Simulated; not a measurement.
**NiP in the zinc-blende structure: does it carry moments?**

Several magnetic starts are tried on NiP in the zinc-blende structure.

Calculated with an electronic-structure code; PBEsol with U = 6.6 eV on Ni d, ortho-atomic projectors; plane waves, U on orthogonalised atomic orbitals unless named otherwise, collinear spin, no spin–orbit coupling.

## (1) The structure

The structure is cubic, space group F-43m (No. 216). Conventional cell: a = 5.010 Å, b = 5.010 Å, c = 5.010 Å, α = 90.00°, β = 90.00°, γ = 90.00°. Ni has 4 P at 2.17 Å nearest. Nearest to P lie 4 Ni at 2.17 Å. zincblende prototype, lattice guessed from radii. Farther neighbours are not listed.

This cell was built for the study (zincblende prototype, lattice guessed from radii), not taken from an experiment; the compound need not form in this structure.

The cell was relaxed beforehand under PBE with U = 6.9 eV on Ni d, ortho-atomic projectors, from parallel moments.

## (2) A first run with parallel moments

One run in the crystal's own cell, under PBEsol with U = 6.6 eV on Ni d, ortho-atomic projectors, shows which elements keep a moment. Transition or f elements with 0.3 μB or more enter the spin model; moments induced on other atoms do not.

input.yaml reads:

```yaml
crystal:
  lattice:
    - [0.0, 2.505130753, 2.505130753]
    - [2.505130753, 0.0, 2.505130753]
    - [2.505130753, 2.505130753, 0.0]
  atoms:
    - { symbol: Ni, position: [0.0, 0.0, 0.0], spin: 1.0 }
    - { symbol: P, position: [0.25, 0.25, 0.25] }
magnetization:
  spin_polarized: true
kpoints:
  mp_grid: { grid: [13, 13, 13] }
hamiltonian:
  xc: pbesol
  hubbard:
    sites: [{ species: Ni, l: d, u_eff: 6.6 }]
    projectors: ortho-atomic
scf:
  occupations: { method: fermi_dirac, width: 0.1 }
output:
  eigenvalues: true
```

Started as:

```
$ dft run input.yaml --threads 4 --pin off --max-ram 8192MiB --backend cpu --events-out ev --progress --plain --runs-dir out
```

Numbers of over 12 decimals in the logs are rounded to 6 here.

Log:

```text
Engine: dft, aarch64-unknown-linux-gnu
Pseudopotentials: kind: paw
Pseudopotential: Ni, paw, valence charge 18, recommended cutoff 420 eV (normal), Ni.paw
Pseudopotential: P, paw, valence charge 5, recommended cutoff 420 eV (normal), P.paw
Functional definition: PBEsol
  exchange = pbesol_x
  correlation = pbesol_c
Crystal: 2 atoms, lattice volume = 31.443 Å³
Basis set: ecut = 420 eV, 609 PW (Γ)
Bands: 16, of which v1, the nominal top of the filled ones, is band 12 counted from 1 (11 counted from 0)
Symmetry: 24 space group operations
Space group: F-43m (ITA 216), of the structure as read, at distance tolerance 3.2e-5 Å
Magnetic group: BNS 216.74 (UNI 1576), of the structure as read, at distance tolerance 3.2e-5 Å
k-points: 84 of 2197 (time reversal used)
Non-local potential: Ni, projectors of the file, l = 0: 3, l = 1: 2, l = 2: 3, l = 3: 1
Non-local potential: P, projectors of the file, l = 0: 2, l = 1: 2, l = 2: 2
PAW form: soft (Blöchl's): semilocal exchange-correlation on the pseudo side does not see the compensation charge
PAW frozen core: Ni, regenerated for the run's functional, and the local potential with it (the file was generated under x = pbe(κ = 0.804, μ = 0.219515), c = pbe(β = 0.066725))
PAW frozen core: P, regenerated for the run's functional, and the local potential with it (the file was generated under x = pbe(κ = 0.804, μ = 0.219515), c = pbe(β = 0.066725))
PAW one-centre angular grid: Ni, 590 points (default); XC on 64 Gauss nodes
PAW one-centre angular grid: P, 110 points (default); XC on 64 Gauss nodes
Initial density: superposition of atomic densities (chi_scale 0.1, normalization cell)
Starting moments: Σ|m| = 1 μB on 1 of 2 sites
Initial wavefunctions: pseudopotential atomic-orbital guess
Functional: x = pbesol(κ = 0.804, μ = 0.123457), c = pbesol(β = 0.046)
SCF iter   1: F=—  HF=-6542.632302 eV  |F-HF|=—  |Δ(HF+E_count)|=         —  Δρ=1.33e-1 (↑3.13e-2 ↓1.33e-1)  dr2=6.92e0  dr2_m=8.51e-1  M=0.301 μB ∫|m|=0.320 μB  β_m=0.30  ethr=3.10e-3  ⟨swp⟩=5.7  Hψ=14222  notcnv=0
preconditioner: auto → Kerker (q_TF=auto, 2.590 Å⁻¹)  [metal: Δε(μ)=0.054 eV  Ē_g=11.049 eV  σ=0.100 eV  W_gap=0.13  n_scr=14 (ndim 8)  ℏωp=25.6 eV  f_vac=0.000  D(μ)=1.16/eV (n_scr^D=14)]
spin=Collinear: Kerker preconditioning applied to the charge; magnetization (m = ρ↑ − ρ↓) channel mixes plain (no charge-response kernel on spin).
SCF iter   2: F=—  HF=-6542.210747 eV  |F-HF|=—  |Δ(HF+E_count)|=   4.22e-1  Δρ=3.97e-2 (↑3.97e-2 ↓3.18e-2)  dr2=4.25e-1  dr2_m=2.53e-1  M=0.385 μB ∫|m|=0.411 μB  β_m=0.30  ethr=3.10e-3  ⟨swp⟩=3.0  Hψ=7150  notcnv=0  defer=20
[...]
SCF iter  15: F=-6542.236843 eV  HF=-6542.236843 eV  |F-HF|=4.66e-8  |Δ(HF+E_count)|=   1.03e-6  Δρ=1.53e-5 (↑1.53e-5 ↓1.35e-5)  dr2=1.18e-8  dr2_m=5.78e-8  M=0.000 μB ∫|m|=0.000 μB  β_m=0.94  ethr=4.35e-10  ⟨swp⟩=4.8  Hψ=13612  notcnv=0
iter 16 did not close the SCF: its close was put off for a magnetic moment that had not settled (scf_convergence_deferred on its scf_iter line)
SCF iter  16: F=-6542.236843 eV  HF=-6542.236843 eV  |F-HF|=2.02e-9  |Δ(HF+E_count)|=   1.02e-7  Δρ=3.54e-6 (↑3.54e-6 ↓3.34e-6)  dr2=1.58e-9  dr2_m=3.15e-9  M=0.000 μB ∫|m|=0.000 μB  β_m=0.97  ethr=5.13e-11  ⟨swp⟩=1.3  Hψ=8563  notcnv=0
SCF iter  17: F=-6542.236843 eV  HF=-6542.236843 eV  |F-HF|=9.00e-11  |Δ(HF+E_count)|=   4.40e-9  Δρ=5.70e-7 (↑5.70e-7 ↓3.86e-7)  dr2=3.64e-10  dr2_m=8.07e-12  M=0.000 μB ∫|m|=0.000 μB  ethr=6.87e-12  ⟨swp⟩=1.2  Hψ=7934  notcnv=0
SCF 1 converged in 17 iterations: F = -6542.236843 eV  dr2 = 3.64e-10
[...]
WARN: the starting moments were not kept: the SCF closed with an absolute magnetisation of 3.9e-6 μB, where they sum to 1 μB in size (1 site). That is at most 0.1 of that sum. Measured as dr2_m measures the in/out step, that magnetisation stands 1.8e-11 eV from none, at or under the dr2_threshold of 1.0e-7 eV: it is no larger than a step whose dr2_m would equal this threshold. The system may hold no moment; this SCF  [...]
SCF converged after 17 iterations
Magnetization: 0.0000 μB (11.5000 up, 11.5000 down)
Absolute magnetization: 0.0000 μB (∫|ρ↑−ρ↓|, with the PAW one-centre terms)
Spin contamination: 0.0000 ħ² per cell (⟨S²⟩ above its minimum at these occupations)
Per-site moments (μB) at R_I (Å): [(2.5305861890119946e-6, 0.894922), (-6.84754745575296e-7, 0.894922)]
Free energy (F): -6542.236843 eV
Harris-Foulkes:  -6542.236843 eV  (|F-HF|=9.00e-11)
Internal energy: -6542.193102 eV  (E = F + TS)
E sigma→0 (E₀):  -6542.214973 eV
Entropy (-TS):   -0.043741 eV (-21.871 meV/atom)
Fermi energy:    9.604462 eV
--- Per-component energies (eV) ---
  E_band       = -418.483838
  E_kinetic    = 357.309134
  E_local      = -4829.369686  (includes V_loc(G=0)·N_el)
  E_nonlocal   = 678.142486
  E_hartree    = 2056.391498
  E_xc         = -144.855136
  E_vxc        = -169.245083  (∫ρ·V_xc dr)
  E_hubbard    = 2.796169  (on-site DFT+U / exact-exchange correction)
  E_vhub       = -24.275888  (the Hubbard potential's part of the band-sum identity)
  E_paw        = -2156.027931  (= ΣΔE_a)
  E_vpaw       = -543.829526  (= ΣTr[D̂ρ^β])
  E_aug_tail   = 0.000465  (compensation charges beyond the density's cutoff)
  E_ewald      = -2506.823485
  E_core_change = 0.243385  (= ΣΔE_core)
  E_smearing   = -0.043741  (= −TS)
  E_closure    = -0.000000  (closes the sum)
  Σ components = -6542.236843   (vs F -6542.236843, Δ=0.00e0)
--- Band table (eV; the first three rows and the last of 168) ---
  k-point 0 ↑: bands = [... 8 lower, 6.1118, 6.1118, 13.4276, 13.4276, 13.4276, 16.1448, 17.1558, 17.1558]
  k-point 1 ↑: bands = [... 8 lower, 6.1064, 6.1064, 12.7577, 13.2827, 13.2827, 16.3997, 17.3432, 17.3432]
  k-point 2 ↑: bands = [... 8 lower, 6.1020, 6.1020, 11.4344, 12.9299, 12.9299, 16.4504, 17.7601, 17.7601]
  k-point 83 ↓: bands = [... 8 lower, 6.3610, 6.7577, 7.5344, 7.8686, 9.1533, 17.2917, 18.6306, 19.2449]
Occupation matrices written to <dir>
```

Run time: 5 s. Hardware: 4 threads of Arm Neoverse V1, shared host; peak memory 0.39 GiB; 16 s of CPU time.

No atom keeps a moment above 0.05 μB.

The run ends non-magnetic; no element reaches 0.3 μB.

## (3) Parallel start

The parallel start is run again with a narrower occupation width, which is kinder to small moments.

input.yaml: that of step 2 with these lines changed.

```diff
@@ -18,3 +18,3 @@
 scf:
-  occupations: { method: fermi_dirac, width: 0.1 }
+  occupations: { method: fermi_dirac, width: 0.08 }
 output:
```

Log:

```text
[...]
Crystal: 2 atoms, lattice volume = 31.443 Å³
Basis set: ecut = 420 eV, 609 PW (Γ)
Bands: 16, of which v1, the nominal top of the filled ones, is band 12 counted from 1 (11 counted from 0)
Symmetry: 24 space group operations
[...]
k-points: 84 of 2197 (time reversal used)
[...]
Starting moments: Σ|m| = 1 μB on 1 of 2 sites
[...]
SCF iter   1: F=—  HF=-6542.625374 eV  |F-HF|=—  |Δ(HF+E_count)|=         —  Δρ=1.33e-1 (↑3.13e-2 ↓1.33e-1)  dr2=6.92e0  dr2_m=8.48e-1  M=0.304 μB ∫|m|=0.323 μB  β_m=0.30  ethr=3.10e-3  ⟨swp⟩=5.9  Hψ=14336  notcnv=0
[...]
SCF iter  17: F=-6542.228871 eV  HF=-6542.228871 eV  |F-HF|=1.64e-10  |Δ(HF+E_count)|=   4.70e-9  Δρ=6.35e-7 (↑6.35e-7 ↓4.91e-7)  dr2=5.27e-10  dr2_m=3.55e-12  M=0.000 μB ∫|m|=0.000 μB  ethr=1.08e-11  ⟨swp⟩=1.2  Hψ=7744  notcnv=0
SCF 1 converged in 17 iterations: F = -6542.228871 eV  dr2 = 5.27e-10
[...]
SCF converged after 17 iterations
Magnetization: 0.0000 μB (11.5000 up, 11.5000 down)
Absolute magnetization: 0.0000 μB (∫|ρ↑−ρ↓|, with the PAW one-centre terms)
[...]
Per-site moments (μB) at R_I (Å): [(1.6081565690152638e-6, 0.894922), (-3.468191891220878e-7, 0.894922)]
Free energy (F): -6542.228871 eV
[...]
Internal energy: -6542.200031 eV  (E = F + TS)
E sigma→0 (E₀):  -6542.214451 eV
Entropy (-TS):   -0.028840 eV (-14.420 meV/atom)
Fermi energy:    9.600614 eV
[...]
--- Band table (eV; the first three rows and the last of 168) ---
  k-point 0 ↑: bands = [... 8 lower, 6.1120, 6.1120, 13.4275, 13.4275, 13.4275, 16.1445, 17.1557, 17.1557]
  k-point 1 ↑: bands = [... 8 lower, 6.1066, 6.1066, 12.7577, 13.2825, 13.2825, 16.3994, 17.3431, 17.3431]
  k-point 2 ↑: bands = [... 8 lower, 6.1022, 6.1022, 11.4344, 12.9298, 12.9298, 16.4502, 17.7600, 17.7600]
  k-point 83 ↓: bands = [... 8 lower, 6.3616, 6.7579, 7.5343, 7.8692, 9.1534, 17.2916, 18.6304, 19.2448]
Occupation matrices written to <dir>
```

Run time: 4.5 s. Hardware: 4 threads; peak memory 0.4 GiB; 16 s of CPU time.

No atom keeps a moment above 0.05 μB.

The run ends non-magnetic.

## (4) Compensated q=(0,0,1/2) +− start

Some crystals lose a parallel moment but keep an opposed one, so this pattern is tried.

input.yaml, the sections that differ from step 3:

```yaml
crystal:
  lattice:
    - [0.0, 2.505130753, 2.505130753]
    - [2.505130753, 0.0, 2.505130753]
    - [5.010261506, 5.010261506, 0.0]
  atoms:
    - { symbol: Ni, position: [0.0, 0.0, 0.0], spin: 1.0 }
    - { symbol: Ni, position: [0.0, 0.0, 0.5], spin: -1.0 }
    - { symbol: P, position: [0.25, 0.25, 0.125] }
    - { symbol: P, position: [0.25, 0.25, 0.625] }
kpoints:
  mp_grid: { grid: [14, 14, 7] }
output:
  eigenvalues: true
  write_density: true
  write_potential: true
  elf: true
  volumetric_format: npy
# magnetization, hamiltonian, scf: as in step 3
```

Log:

```text
[...]
Crystal: 4 atoms, lattice volume = 62.886 Å³
Basis set: ecut = 420 eV, 1219 PW (Γ)
Bands: 29, of which v1, the nominal top of the filled ones, is band 23 counted from 1 (22 counted from 0)
Symmetry: 6 space group operations
[...]
k-points: 144 of 1372 (time reversal used)
[...]
Starting moments: Σ|m| = 2 μB on 2 of 4 sites
[...]
k-point 1 ↑: bands = [... 19 lower, 6.3586, 7.3666, 11.6352, 11.6352, 12.8376, 13.3012, 13.3012, 15.9109, ... 2 higher]
  k-point 2 ↑: bands = [... 19 lower, 6.2716, 8.0557, 11.6359, 11.8656, 11.8656, 12.9872, 12.9872, 16.0187, ... 2 higher]
  k-point 143 ↓: bands = [... 19 lower, 6.4861, 7.6202, 7.9409, 8.0647, 8.3665, 9.8702, 10.3119, 16.1656, ... 2 higher]
Occupation matrices written to <dir>
[key lines of the parts left out:]
SCF converged after 18 iterations
Magnetization: 0.0000 μB (23.0000 up, 23.0000 down)
Free energy (F): -13084.458231 eV
Fermi energy:    9.614818 eV
```

The job ended after 40 s (4 threads; peak memory 0.79 GiB; 2.6 min of CPU time).

No atom keeps a moment above 0.05 μB.

The run ends non-magnetic.

## (5) Compensated q=(0,1/2,1/2) +− start

Some crystals lose a parallel moment but keep an opposed one, so this pattern is tried.

This run holds the same structure in another cell (b 3.543 → 7.086 Å, c 7.086 → 6.136 Å, α 60.0 → 30.0°, β 60.0 → 54.7°).

input.yaml, the sections that differ from step 4:

```yaml
crystal:
  lattice:
    - [0.0, 2.505130753, 2.505130753]
    - [5.010261506, 0.0, 5.010261506]
    - [5.010261506, 2.505130753, 2.505130753]
  atoms:
    - { symbol: Ni, position: [0.0, 0.0, 0.0], spin: 1.0 }
    - { symbol: Ni, position: [0.0, 0.5, 0.0], spin: -1.0 }
    - { symbol: P, position: [0.25, 0.0, 0.25] }
    - { symbol: P, position: [0.25, 0.5, 0.25] }
kpoints:
  mp_grid: { grid: [13, 13, 13] }
output:
  eigenvalues: true
# magnetization, hamiltonian, scf: as in step 4
```

Log:

```text
[...]
k-point 0 ↑: bands = [... 19 lower, 6.4736, 7.4030, 8.9739, 8.9739, 13.4274, 13.4274, 13.4274, 14.8402, ... 2 higher]
  k-point 1 ↑: bands = [... 19 lower, 6.4618, 7.5122, 8.8746, 9.1220, 12.7576, 13.2825, 13.2825, 14.9847, ... 2 higher]
  k-point 2 ↑: bands = [... 19 lower, 6.4414, 7.6292, 8.8588, 9.5146, 11.4344, 12.9297, 12.9297, 15.2423, ... 2 higher]
  k-point 195 ↓: bands = [... 19 lower, 6.7577, 7.4994, 7.5343, 7.8645, 7.8693, 9.1533, 9.1679, 17.1713, ... 2 higher]
Occupation matrices written to <dir>
[key lines of the parts left out:]
SCF converged after 17 iterations
Magnetization: 0.0000 μB (23.0000 up, 23.0000 down)
Free energy (F): -13084.458192 eV
Fermi energy:    9.604573 eV
```

Run time: 49 s. Hardware: 4 threads; peak memory 0.94 GiB.

No atom keeps a moment above 0.05 μB.

The run ends non-magnetic.

## (6) Summary of results

```
start “parallel +”                   : non-magnetic
start “compensated q=(0,0,1/2) +−”   : non-magnetic
start “compensated q=(0,1/2,1/2) +−” : non-magnetic
```

**Reading.** NiP in the zinc-blende structure keeps no moment at this level from any start that finished. The cell was built from a prototype and relaxed; a distortion that needs a larger cell, or another structure that the compound may prefer, is not captured.

[Logs and program files are shortened in this print: banners, set-up blocks, solver, clock and traceback lines can be left out without a mark of their own.]

[Logs are printed without paths, hosts, clocks, repeated set-up lines and the standing remarks that a program may print on its own settings, such as how far it seeks lower states.]

[Hosts, paths, dates, database ids (printed as entryN), source tags and the programs' standing remarks are cut or masked in the printed files.]

[Where a cell is said to come from a database of computed structures, the database is the Materials Project.]
